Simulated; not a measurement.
```xyz
3
Lattice="3.962 0.000 0.000 -1.981 3.431 0.000 0.000 0.000 21.180" Properties=species:S:1:pos:R:3 subject="1T-MnBrI monolayer in a perpendicular field" method="plane-wave DFT, PBE-D3(BJ), built-in PAW (set soft_1); PAW set soft_1 (and 1 further level or step)" program="unnamed code" settings_of_one_run="cutoff 420 eV, 18×18×1 k-mesh, smearing width 0.02585 eV, collinear spin, 1 layers, stack 1T-MnBrI monolayer, PAW set soft 1, starting moments 0.12 4.39 0.1 μB" cost="4 runs, 3 min in all on 4 threads of Intel Xeon Platinum 8375C at 2.90GHz (Ice Lake), shared host (the runs of this entry)" notes="The run is spin-polarised, with a total moment of 5.00 μB a cell (absolute 5.00). The program’s warnings: xc potential rough in thin density. Semilocal functionals give gaps that are too small, and excitons are not included. Spin-orbit coupling is left out, which matters for the bands of elements this heavy." gap_without_field="1.09 eV" ionisation_energy_upper_face="5.51 eV" electron_affinity_upper_face="4.43 eV" step_between_the_vacuum_levels="0.204 eV" equivalent_conductor_thickness_atoms_held="5.00 Å"
I     1.981    1.144    9.000
Mn    0.000    0.000   10.729
Br    0.000    2.287   12.180
```

[Logs are printed without paths, hosts, clocks, repeated set-up lines and the standing remarks that a program may print on its own settings, such as how far it seeks lower states.]

[Hosts, paths, dates, database ids (printed as entryN), source tags and the programs' standing remarks are cut or masked in the printed files.]

[Maps of the electrostatic potential energy from the program leave out the sawtooth potential of an applied field or a dipole correction, so their vacuum need not be flat; planar profiles and work functions include it.]
